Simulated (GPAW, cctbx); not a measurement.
# How far are the atoms of Li2ScBr4 from free atoms?

Aim: compute the bonding part of the density of Li2ScBr4, find which reflections carry it, and see how it biases an ordinary refinement.

The start was made by putting kin elements into a known structure type; the compound need not exist, or be stable, in this form. All numbers below are calculated.

### 1. Relax the structure

The density hangs on the geometry, so cell and atoms are relaxed first, with the symmetry held. The cutoff is set higher than for the density because stress converges slowly with plane waves.

Settings: GPAW 26.7.0, PBE, 670 eV, 3×3×3 k-points, Fermi–Dirac width 0.05 eV, BFGS to 0.03 eV/Å.

```text
cell
1.0
     5.679000000    0.000000000    0.000000000
     0.000000000    5.679000000    0.000000000
    -2.839500000   -2.839500000    5.890000000
Br Sc Li
4 1 2
Direct
0.000000000 0.500000000 0.000000000
0.500000000 0.000000000 0.000000000
0.236800000 0.236800000 0.473600000
0.763200000 0.763200000 0.526400000
0.000000000 0.000000000 0.000000000
0.250000000 0.750000000 0.500000000
0.750000000 0.250000000 0.500000000
```

```console
$ OMP_NUM_THREADS=1 mpirun -n 4 gpaw python run.py > gpaw.log
```

```text
BFGS:    0      -24.991272        0.491072
BFGS:    1      -24.999424        0.481182
BFGS:    2      -25.120367        0.247409
BFGS:    3      -25.143382        0.345365
BFGS:    4      -25.147055        0.312396
BFGS:    5      -25.169893        0.058690
BFGS:    6      -25.171827        0.022805
cell  5.4353 5.4353 6.9417  113.05 113.05 90.00
volume 170.778 A^3, largest force 0.008 eV/A, largest stress 0.15 GPa
```

After 6 steps the volume has changed by -10.1 % and the energy by -0.181 eV; the largest stress left is 0.15 GPa. It took 67 s on 4 cores of Arm Neoverse V2 (shared host), peak memory 1.1 GiB.

Relaxed structure: I4/mmm (no. 139), a = 5.4353 Å, b = 5.4353 Å, c = 11.5613 Å, α = 90.00°, β = 90.00°, γ = 90.00°.

```
atom  mult.  x    y       z
 Br1      4  0  1/2       0
 Br2      4  0    0  0.2402
 Sc1      2  0    0       0
 Li1      4  0  1/2     1/4
```

### 2. The all-electron density

X-rays see the whole electron density, so the PAW density is rebuilt with its core regions. Subtracting spherical free atoms from the same code cancels the cores and leaves the deformation density Δρ, the part due to bonding.

Settings: PBE, 550 eV, 4×4×4 k-points, Fermi–Dirac width 0.05 eV; primitive cell of 7 atoms.

```console
$ OMP_NUM_THREADS=1 mpirun -n 4 gpaw python run.py > gpaw.log
```

```text
|iter:   1|       0s |  -25.008914 | +0.11 |       |
|iter:   2|       1s |  -25.048486 | -1.44 | -1.39 |
|iter:   3|       3s |  -25.102491 | -1.88 | -1.43 |
...
|iter:   9|      11s |  -25.093504c| -6.25 | -4.25c|
|iter:  10|      12s |  -25.093504c| -7.09 | -4.73c|
|iter:  11|      13s |  -25.093504c| -8.16c| -5.45c|
```

```text
gpts.py:43: UserWarning: Initial realspace grid (30,30,40) inconsistent with symmetries.
gpts.py:43: UserWarning: Initial realspace grid (30,30,40) inconsistent with symmetries.
gpts.py:43: UserWarning: Initial realspace grid (30,30,40) inconsistent with symmetries.
gpts.py:43: UserWarning: Initial realspace grid (30,30,40) inconsistent with symmetries.
gpts.py:70: UserWarning: Using symmetrized grid: (40,40,40).
gpts.py:70: UserWarning: Using symmetrized grid: (40,40,40).
gpts.py:70: UserWarning: Using symmetrized grid: (40,40,40).
gpts.py:70: UserWarning: Using symmetrized grid: (40,40,40).
grid (80, 80, 80)  electrons 167.000  moved by bonding 0.907 e
deformation density beyond 0.5 A of the nuclei: max 0.127, min -0.124 e/A^3
atom        x       y       z   Voronoi charge  moment
Br1    0.0000  0.5000  0.0000     -0.094       0.00
Br2    0.5000  0.0000  0.0000     -0.094       0.00
Br3    0.2402  0.2402  0.4805     -0.116       0.00
Br4    0.7598  0.7598  0.5195     -0.116       0.00
Sc5    0.0000  0.0000  0.0000      0.136       0.00
Li6    0.2500  0.7500  0.5000      0.141       0.00
Li7    0.7500  0.2500  0.5000      0.141       0.00
mean inner potential of superposed free atoms 12.310 V
total magnetic moment 0.000 muB
```

Deformation density in a plane through the shortest contact of the Br atom at the origin, in 0.01 e/Å³ (clipped at ±99); x from -1.6 to 4.3 Å, y from 2.4 down to -2.4 Å:

```text
  2   1  -1  -1   0   0  -1   0   2   1  -3   .  -3   2   2   0
  1   0  -1  -1  -1  -1  -1   0   1   2   4   4   3   2   1  -1
  0  -1  -1   0   0   0  -1  -1   0   2   5   6   4   1   0  -1
 -1   0   1   2   2   2   1   0  -1  -1   1   1   1  -1  -1   0
 -1   1   2   2   1   2   2   1  -1  -1   0  -3   0  -1  -1   1
  0   3   3  -2   .  -2   2   3   0   0   9   .   9  -1   0   4
 -1   4   3   .   .   .   2   4   0  -3   .   .   .  -3   1   5
  0   3   3  -2   .  -3   3   3   0   0   9   .   9  -1   0   4
 -1   1   2   2   1   2   2   1  -1  -1   0  -3   0  -1  -1   1
 -1   0   1   2   2   2   1   0  -1  -1   1   1   1  -1  -1   0
  0  -1  -1   0   0   0  -1  -1   0   2   5   6   4   1   0  -1
  1   0  -1  -1  -1  -1  -1   0   1   2   4   4   3   2   1  -1
  2   1  -1  -1   0   0  -1   0   2   1  -3   .  -3   2   2   0
```

Atoms in or within 0.15 Å of the plane: Br (0.0, 0.0), Sc (2.7, 0.0) Å. Dots mark points within about 0.45 Å of a nucleus; large values next to them are atomic features.

Br gains most (-0.10 e) and Li loses most (+0.14 e), in averages over each element's sites, as electronegativity suggests. Such charges fall far short of formal ones, since overlapping free atoms already put density on their neighbours. Along the shortest contact from the Br atom at the map's origin, Br–Sc at 2.72 Å, Δρ is +0.03 e/Å³ at the midpoint and highest, +0.05, 1.07 Å from Br (points within 0.5 Å of a nucleus left out): little piles up between the atoms. At the midpoints of other shortest contacts it is +0.02 (Br–Li, 2.72 Å) e/Å³. Point values carry grid noise of about 0.01 e/Å³. The run needed 11 iterations, 21 s.

### 3. Structure factors

The Fourier components of Δρ, added to those of the free atoms, give the static X-ray structure factors; the Mott–Bethe relation turns them into the Fourier components V of the potential that fast electrons feel.

```text
static structure factors of the conventional cell: F in electrons, V (Mott-Bethe) in volts
   h  k  l      d  |F| table  |F| free   |F| DFT   change   |V| free  |V| DFT  change %
   0  0  2  5.7807    29.346    29.463    29.491    0.028     0.712    0.699     -1.7
   1  0  1  4.9188    44.519    44.594    44.784    0.190     1.941    1.879     -3.2
   1  1  0  3.8433    26.582    26.616    26.737    0.122     0.671    0.647     -3.6
   1  1  2  3.2005   197.029   197.181   197.845    0.664     3.817    3.726     -2.4
   1  0  3  3.1437    11.045    10.998    10.865   -0.133     0.718    0.736      2.5
   0  0  4  2.8903   267.582   267.654   268.487    0.833     6.969    6.876     -1.3
   2  0  0  2.7177   266.129   266.210   266.785    0.575     6.719    6.662     -0.8
   2  0  2  2.4594    23.971    23.930    24.063    0.133     0.578    0.567     -1.9
   2  1  1  2.3787    36.365    36.309    36.410    0.100     1.083    1.075     -0.7
   1  1  4  2.3100    19.287    19.251    19.299    0.049     0.470    0.467     -0.7
   1  0  5  2.1277    59.948    59.916    59.933    0.017     1.476    1.475     -0.1
   2  1  3  2.0559     8.881     8.833     8.759   -0.074     0.430    0.434      1.0
   2  0  4  1.9799   235.242   235.222   234.949   -0.273     4.976    4.991      0.3
   0  0  6  1.9269    27.287    27.288    27.138   -0.151     0.601    0.609      1.3
```

The largest X-ray change is +0.83 e on 004, 0.3 % of |F|. For electrons V goes as (Z − F)/g², so a change of F counts against Z − F, which is small at low angle and wherever the atoms' terms cancel: |V| of 110 moves by -3.6 % (0.67 to 0.65 V) against +0.5 % in |F|. The last three rows still change by up to 0.27 e; the table stops while the angles are still low. The tabulated Hartree–Fock atoms differ from the free DFT atoms by up to 0.15 e, so the choice of reference atom matters too.

### 4. Which functional?

The same geometry is run with other functionals, to see whether the bonding signal is larger than the spread between approximations. Free atoms are LDA for LDA and PBE otherwise. Any other changed setting is in the row's label.

```csv
run,ΔF 004 (e),ΔF 112 (e),ΔF 200 (e),q(Br) (e),moved (e),time
PBE,+0.833,+0.664,+0.575,-0.105,0.907,21 s
LDA,+0.715,+0.545,+0.459,-0.091,0.811,21 s
revPBE,+0.891,+0.738,+0.630,-0.116,1.002,22 s
```

At the base's settings ΔF(004) spans +0.715 to +0.891 e, a spread of 21 % of the PBE value; over the three listed reflections the spread is at most 30 %, so the sign holds and the size hangs on the functional. Times are from shared hosts.

### 5. What a spherical-atom refinement makes of it

Routine crystallography fits spherical atoms. To see the bias, intensities are simulated from tabulated atoms plus the DFT change ΔF, so that bonding alone can misfit (7816 reflections of the full sphere, merged to the counts below, to 0.45 Å, 0.5 % proportional noise plus counting noise, assumed isotropic U as listed, Δρ smeared by the mean U) and refined with cctbx over different ranges.

```csv
range,data,R1,GooF,U Br1 (true 0.007),U Br2 (true 0.007),U Sc1 (true 0.0083),U Li1 (true 0.0129),largest shift (Å),"Δρ max, min (e/Å³)"
all data,615,0.0043,0.97,0.0070,0.0070,0.0083,0.0133,0.0000,"0.21, -0.20"
"low resolution, d > 0.84",113,0.0028,1.06,0.0070,0.0070,0.0083,0.0133,0.0001,"0.12, -0.10"
"high order, d < 0.75",461,0.0054,0.94,0.0070,0.0070,0.0083,0.0131,0.0000,"0.17, -0.16"
"occupancies free, d > 0.7",184,0.0028,1.00,0.0070,0.0070,0.0084,0.0130,0.0000,"0.15, -0.15"
```

With all data GooF is 0.97, so at this noise the bonding hardly shows; the top residual peak lies 0.88 Å from Br and 1.84 Å from Sc. No U is off by more than 3 s.u. at low resolution. With Br1 held at 1 and the scale free, the other occupancies refine to Br2 1.000(0.001), Sc1 1.004(0.002) and Li1 0.993(0.010), within three s.u. of full.

### 6. Answer

Bonding moves 0.91 e in the primitive cell of Li2ScBr4 and changes the structure factors of the conventional cell in the table above by at most 0.83 e (004, 0.3 %), and among reflections above 2 % of the strongest by up to 1.2 % (103). The shortest bond, Br–Sc, has Δρ = +0.03 e/Å³ at its midpoint. At the base's settings ΔF(004) spans +0.715 to +0.891 e, a spread of 21 % of the PBE value; over the three listed reflections the spread is at most 30 %, so the sign holds and the size hangs on the functional. With all data GooF is 0.97, so at this noise the bonding hardly shows. Limits: static density, frozen cores, no spin–orbit coupling.

[Outputs are excerpts: Python notices, other lines and further rows are left out; steps that failed or that the build refused (PBEsol, TPSS) are not shown.]

[Logs are printed without paths, hosts, clocks, repeated set-up lines and the standing remarks that a program may print on its own settings, such as how far it seeks lower states.]
